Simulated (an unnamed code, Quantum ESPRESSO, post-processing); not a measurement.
# 2H-WSe2, layer by layer, part 2 of 2

What does each added layer of 2H-WSe2 bring in screening, and what does it do to the gap?

Quantum ESPRESSO 7.5; plane-wave DFT, LDA, GBRV ultrasoft pseudopotentials; geometry by the unnamed code with PAW datasets.

So far. Step 13 (Electrostatic potential, 2 layers): The slope in the vacuum is 0.100 eV/Å for an applied 0.10 V/Å, as it should be. Step 14 (Bands along a path, 2 layers: no field): Along this path the valence top lies at Γ and the conduction bottom between K and Γ.

### Step 15. Polarisability from the dipole between 0 and 0.1 V/A, 2 layers

Numbers from this step:

* change of slope in the vacuum: 0.10000 eV/Å
* polarisability a cell: 8.344 Å³
* sheet polarisability 4πα/A: 11.24 Å

Table of change of the potential energy, second field less first by z:

| z (Å) | change of the potential energy, second field less first (eV) |
| --- | --- |
| 0 | -0.414 |
| 1 | -0.727 |
| 2 | -0.627 |
| 3 | -0.527 |
| 4 | -0.427 |
| 5 | -0.327 |
| 6 | -0.228 |
| 7 | -0.133 |
| 8 | -0.0652 |
| 9 | -0.0454 |
| 10 | -0.0428 |
| 11 | -0.0371 |
| 12 | -0.0346 |
| 13 | -0.0260 |
| 14 | 0.00408 |
| 15 | 0.0289 |
| 16 | 0.0345 |
| 17 | 0.0377 |
| 18 | 0.0422 |
| 19 | 0.0465 |
| 20 | 0.0751 |
| 21 | 0.153 |
| 22 | 0.250 |
| 23 | 0.349 |
| 24 | 0.449 |
| 25 | 0.549 |
| 26 | 0.649 |
| 27 | 0.671 |

### Step 16. Geometry from the unnamed code, 3 layers

Level of this step: plane-wave DFT, PBE-D3(BJ), unnamed-code PAW (unnamed code).

System of this step: 2H-WSe2, 3 layers, AA' stacking. The cell holds 9 atoms: 6 Se and 3 W. Its edges and angles: a = 3.320 Å, b = 3.320 Å, c = 34.821 Å, α = 90.0°, β = 90.0°, γ = 120.0°. It derives from WSe2. Vacuum lies along c.

input.yaml reads:

```yaml
crystal:
  lattice:
    - [3.32, 0.0, 0.0]
    - [-1.66, 2.8752043406, 0.0]
    - [0.0, 0.0, 34.8210438017]
  atoms:
    - { symbol: Se, position: [0.3333333333, 0.6666666667, 0.2441052614] }
    - { symbol: W, position: [0.0, 0.0, 0.297813415] }
    - { symbol: Se, position: [0.3333333333, 0.6666666667, 0.3515215685] }
    - { symbol: Se, position: [0.0, 0.0, 0.4462918465] }
    - { symbol: W, position: [0.3333333333, 0.6666666667, 0.5] }
    - { symbol: Se, position: [0.0, 0.0, 0.5537081535] }
    - { symbol: Se, position: [0.3333333333, 0.6666666667, 0.6484784315] }
    - { symbol: W, position: [0.0, 0.0, 0.702186585] }
    - { symbol: Se, position: [0.3333333333, 0.6666666667, 0.7558947386] }
kpoints:
  mp_grid: { grid: [12, 12, 1] }
hamiltonian:
  xc: pbe
  dispersion: d3bj
scf:
  occupations: { method: fermi_dirac, width: 0.05 }
  convergence: { dr2_threshold: 1.0e-08 }
efield:
  axis: 3
  dipole_correction: true
  ramp_position: 0.97
  ramp_width: 0.04
relax:
  f_tol: 0.01
  cell: { fix: [c, alpha, beta] }
output:
  write_potential: true
  write_density: true
  volumetric_format: npy
```

The run is started by

```console
$ dft run input.yaml --threads 8 --pin off --max-ram 16384MiB --backend cpu --events-out ev --progress --plain --runs-dir out
```

Elapsed: 52 s, on 8 threads of Arm Neoverse V2, shared host; peak memory 1.5 GiB.

The steps of the relaxation:

```
step  energy less that of the first step (eV)  largest force component (eV/Å)  pressure (GPa)  volume (Å³)
   1                                   0.0000                          2.6285           -8.79       332.39
   2                                  -1.6699                          0.2806            0.65       321.74
   3                                  -1.7337                          0.1011           -0.72       325.76
   4                                  -1.7758                          0.0591           -0.49       325.54
   5                                  -1.8081                          0.0773           -0.11       323.03
   6                                  -1.8139                          0.0431           -0.04       325.52
   7                                  -1.8149                          0.0031           -0.01       324.65
  8*                                  -1.8141                          0.0031           -0.01       324.65
```

Relaxation steps marked * repeat the geometry before them on a plane-wave basis chosen anew for their cell, so energy and pressure can jump there.

Forces are held to the 6 operations that the run works with; a distortion that breaks them can't arise in this run.

```csv
cell as run,before,after,change
a (Å),3.320,3.281,-1.2 %
b (Å),3.320,3.281,-1.2 %
```

The atoms that moved most (Å, along periodic axes as changes of fractional coordinates times the final cell, across vacuum about the mean position):

```csv
atom,dx,dy,dz,length
Se1,0.000,0.000,0.823,0.823
Se9,0.000,0.000,-0.822,0.822
W2,0.000,0.000,0.638,0.638
W8,0.000,0.000,-0.638,0.638
Se3,0.000,0.000,0.453,0.453
Se7,0.000,0.000,-0.453,0.453
Se6,0.000,0.000,-0.186,0.186
Se4,0.000,0.000,0.186,0.186
```

Numbers from this step:

* free energy: -63977.6572 eV
* Fermi energy: 5.637 eV
* gap by band count: 1.102 eV
* dipole along the normal: -3.68e-6 e·Å
* vacuum level at the upper face over a Fermi level inside the gap: 4.318 eV
* vacuum level at the lower face over a Fermi level inside the gap: 4.318 eV

### Step 17. SCF with pw.x, 3 layers: no field

Level of this step: plane-wave DFT, LDA, GBRV ultrasoft pseudopotentials (Quantum ESPRESSO 7.5).

n3.f0.in reads:

```
&control
  prefix = 'n3.f0'
  outdir = './out'
  pseudo_dir = './pseudo'
  calculation = 'scf'
  tprnfor = .true.
  tefield = .true.
  dipfield = .true.
/
&system
  ibrav = 0
  nat = 9
  ntyp = 2
  ecutwfc = 40
  ecutrho = 200
  occupations = 'smearing'
  smearing = 'fd'
  degauss = 0.004
  edir = 3
  emaxpos = 0.97
  eopreg = 0.04
  eamp = 0.0
  nbnd = 43
/
&electrons
  conv_thr = 1e-09
  mixing_beta = 0.4
  electron_maxstep = 120
  mixing_mode = 'plain'
/
ATOMIC_SPECIES
  Se  78.9710  se_lda_v1.uspp.F.UPF
  W   183.8400  w_lda_v1.2.uspp.F.UPF
CELL_PARAMETERS angstrom
  3.28111311083999 0.00000000000000 -0.00000000000000
  -1.64055655542000 2.84152730667762 0.00000000000000
  -0.00000000000000 0.00000000000000 34.82104380170000
ATOMIC_POSITIONS crystal
  Se  0.333333333333 0.666666666667 0.267728315576
  W   0.000000000000 -0.000000000000 0.316134575058
  Se  0.333333333333 0.666666666667 0.364523195685
  Se  0.000000000000 -0.000000000000 0.451638119287
  W   0.333333333333 0.666666666667 0.499997261670
  Se  -0.000000000000 -0.000000000000 0.548356126768
  Se  0.333333333333 0.666666666667 0.635479804558
  W   -0.000000000000 -0.000000000000 0.683868165201
  Se  0.333333333333 0.666666666667 0.732274436198
K_POINTS automatic
  12 12 1 0 0 0
```

The run is started by

```console
$ OMP_NUM_THREADS=1 mpirun -n 8 pw.x -nk 8 -in n3.f0.in > n3.f0.out
```

Numbers from this step:

* free energy: -10030.1817 eV
* Fermi energy: 4.258 eV
* dipole along the normal: 4.16e-5 e·Å
* valence top, on the run's zero: 3.778 eV
* conduction bottom, on the run's zero: 4.827 eV
* gap by band count: 1.050 eV

### Step 18. Potential by pp.x, 3 layers

n3.f0.pot.in reads:

```
&inputpp
  prefix = 'n3.f0'
  outdir = './out'
  filplot = 'n3.f0.pot.dat'
  plot_num = 11
/
```

The run is started by

```console
$ OMP_NUM_THREADS=1 mpirun -n 8 pp.x -in n3.f0.pot.in > n3.f0.pot.out
```

This step gave:

- slope of the potential above: 5.21e-5 eV/Å
- upper vacuum line continued to the top atoms, over the valence top: 5.099 eV
- slope of the potential below: -4.67e-5 eV/Å
- lower vacuum line continued to the bottom atoms, over the valence top: 5.100 eV
- vacuum level at the upper face over the valence top of the mesh: 5.100 eV
- vacuum level at the lower face over the valence top of the mesh: 5.100 eV

### Step 19. SCF with pw.x, 3 layers: field 0.1 V/Å

n3.f1.in, as its differences from the input of step 17:

```diff
@@ -1,3 +1,3 @@
 &control
-  prefix = 'n3.f0'
+  prefix = 'n3.f1'
   outdir = './out'
@@ -21,3 +21,3 @@
   eopreg = 0.04
-  eamp = 0.0
+  eamp = 0.00194469
   nbnd = 43
@@ -29,2 +29,3 @@
   mixing_mode = 'plain'
+  startingpot = 'file'
 /
```

The run is started by

```console
$ cp -r out/n3.f0.save out/n3.f1.save
$ OMP_NUM_THREADS=1 mpirun -n 8 pw.x -nk 8 -in n3.f1.in > n3.f1.out
```

Read from the output:

* free energy: -10030.1861 eV
* Fermi energy: 4.276 eV
* dipole along the normal: 0.08700 e·Å
* valence top, on the run's zero: 3.802 eV
* conduction bottom, on the run's zero: 4.836 eV
* gap by band count: 1.034 eV

### Step 20. Electrostatic potential, 3 layers

n3.f1.pot.in reads:

```
&inputpp
  prefix = 'n3.f1'
  outdir = './out'
  filplot = 'n3.f1.pot.dat'
  plot_num = 11
/
```

The run is started by

```console
$ OMP_NUM_THREADS=1 mpirun -n 8 pp.x -in n3.f1.pot.in > n3.f1.pot.out
```

This step gave:

| Property | Result |
| --- | --- |
| slope of the potential above | 0.1000 eV/Å |
| upper vacuum line continued to the top atoms, over the valence top | 5.058 eV |
| slope of the potential below | 0.09995 eV/Å |
| lower vacuum line continued to the bottom atoms, over the valence top | 5.129 eV |

The slope in the vacuum is 0.100 eV/Å for an applied 0.10 V/Å, as it should be.

### Step 21. Band structure, 3 layers: no field

n3.f0.bands.in, as its differences from the input of step 19:

```diff
@@ -1,7 +1,6 @@
 &control
-  prefix = 'n3.f1'
+  prefix = 'n3.f0.bands'
   outdir = './out'
   pseudo_dir = './pseudo'
-  calculation = 'scf'
-  tprnfor = .true.
+  calculation = 'bands'
   tefield = .true.
@@ -21,3 +20,3 @@
   eopreg = 0.04
-  eamp = 0.00194469
+  eamp = 0.0
   nbnd = 43
@@ -25,7 +24,6 @@
 &electrons
-  conv_thr = 1e-09
+  conv_thr = 1e-07
   mixing_beta = 0.4
   electron_maxstep = 120
-  mixing_mode = 'plain'
-  startingpot = 'file'
+  mixing_mode = 'local-TF'
 /
@@ -48,3 +46,7 @@
   Se  0.333333333333 0.666666666667 0.732274436198
-K_POINTS automatic
-  12 12 1 0 0 0
+K_POINTS crystal_b
+4
+  0.0000000000 0.0000000000 0.0000000000 12
+  0.5000000000 0.0000000000 0.0000000000 12
+  0.3333333333 0.3333333333 0.0000000000 12
+  0.0000000000 0.0000000000 0.0000000000 1
```

The run is started by

```console
$ cp -r out/n3.f0.save out/n3.f0.bands.save
$ cp out/n3.f0.xml out/n3.f0.bands.xml
$ OMP_NUM_THREADS=1 mpirun -n 8 pw.x -nk 8 -in n3.f0.bands.in > n3.f0.bands.out
```

Numbers from this step:

| Item | Value |
| --- | --- |
| dipole along the normal | 4.16e-5 e·Å |
| valence top, on the run's zero | 3.778 eV |
| conduction bottom, on the run's zero | 4.827 eV |
| gap by band count | 1.050 eV |

Band numbers count within the set of bands kept for display. The electronic bands at the labelled points (eV, zero at the highest filled level of the SCF mesh; v1 is the highest filled band, c1 the lowest empty one):

| point | v4 | v3 | v2 | v1 | c1 | c2 | c3 | c4 |
| --- | --- | --- | --- | --- | --- | --- | --- | --- |
| Γ | -1.38 | -0.93 | -0.27 | 0.00 | 2.70 | 2.70 | 2.71 | 2.71 |
| halfway | -1.61 | -1.28 | -1.19 | -1.18 | 1.41 | 1.69 | 2.04 | 2.05 |
| M | -1.21 | -1.21 | -1.09 | -0.99 | 2.20 | 2.22 | 2.23 | 2.37 |
| halfway | -2.25 | -0.76 | -0.62 | -0.52 | 1.92 | 1.98 | 2.02 | 2.55 |
| K | -2.52 | -0.38 | -0.27 | -0.17 | 1.41 | 1.42 | 1.42 | 1.96 |
| halfway | -1.48 | -1.07 | -1.04 | -1.03 | 1.05 | 1.37 | 1.73 | 2.10 |
| Γ | -1.38 | -0.93 | -0.27 | 0.00 | 2.70 | 2.70 | 2.71 | 2.71 |

Along this path the valence top lies at Γ and the conduction bottom between K and Γ.

### Step 22. Polarisability from the dipole between 0 and 0.1 V/A, 3 layers

This step gave:

```
polarisability a cell      : 12.52 Å³
sheet polarisability 4πα/A : 16.88 Å
```

The change of the potential energy, second field less first by z:

z (Å), change of the potential energy, second field less first (eV) and a bar from the least value:
```
        0     -0.447 ######
        2     -0.696 
        4     -0.496 #####
        6     -0.296 #########
        8     -0.118 #############
       10     -0.080 ##############
       12     -0.073 ##############
       14     -0.046 ###############
       16     -0.004 ################
       18      0.003 ################
       20      0.019 ################
       22      0.071 ##################
       24      0.079 ##################
       26      0.090 ##################
       28      0.218 #####################
       30      0.416 #########################
       32      0.616 ##############################
       34      0.528 ############################
```

### Step 23. The series side by side

All levels:

```
   level  sheet polarisability (Å)  gap without a field (eV)  vacuum over the valence top of the mesh (eV)
 1 layer                     5.565                     1.536                                         5.378
2 layers                     11.24                     1.227                                         5.187
3 layers                     16.88                      1.05                                           5.1
```

### Step 24. Worked from the printed numbers

From 2 to 3 layers, over the growth of the distance between the outermost mean planes: (16.879 − 11.237) Å / 6.410 Å = 0.880 = 1 − 1/ε, so ε = 8.3.

### Step 25. Summary of results

```json
{
  "4πα/A of 1 layer": "5.57 Å",
  "gap along the path, 1 layer": "1.54 eV",
  "Kohn-Sham ionisation potential, 1 layer": "5.38 eV",
  "4πα/A of 2 layers": "11.24 Å",
  "gap along the path, 2 layers": "1.23 eV",
  "Kohn-Sham ionisation potential, 2 layers": "5.19 eV",
  "4πα/A of 3 layers": "16.88 Å",
  "gap along the path, 3 layers": "1.05 eV",
  "Kohn-Sham ionisation potential, 3 layers": "5.10 eV"
}
```

What this shows: The sheet polarisability 4πα/A grows as 5.57, 11.24 and 16.88 Å for 1, 2 and 3 layers (LDA, GBRV ultrasoft). The last layer adds 6.41 Å between the outermost mean planes and 5.64 Å of 4πα/A; 1 − 1/ε = 0.880 gives ε = 8.3 along the normal for the stacked crystal at this spacing. The gap runs 1.54, 1.23 and 1.05 eV, falling with each layer as bands that reach between the layers split. The single layer was relaxed under plain PBE (a = 3.320 Å), the stacks with a dispersion correction (a = 3.282 Å for two layers), so the first step mixes stacking with a strain of -1.1 %. The nearest atoms of neighbouring layers lie 3.58 Å apart. With 1 − 1/ε so near one, ε is touchy: 0.1 Å more spacing would give ε = 7.5. On the path the edges lie as follows: K to K for 1, Γ to between K and Γ for 2 and Γ to between K and Γ for 3 (valence top to conduction bottom, by number of layers). One stacking was chosen. The ions are clamped in the field. Semilocal gaps are too small and shrink less with thickness than quasiparticle gaps, which also feel the screening by neighbours. Spin-orbit coupling is left out; depending on the atoms that carry the levels of interest, it can split and shift them by tenths of an eV to an eV or more.

[Logs are printed without paths, hosts, clocks, repeated set-up lines and the standing remarks that a program may print on its own settings, such as how far it seeks lower states.]

[Hosts, paths, dates, database ids (printed as entryN), source tags and the programs' standing remarks are cut or masked in the printed files.]

[Maps of the electrostatic potential energy from the unnamed code leave out the sawtooth potential of an applied field or a dipole correction, so their vacuum need not be flat; planar profiles and work functions include it.]
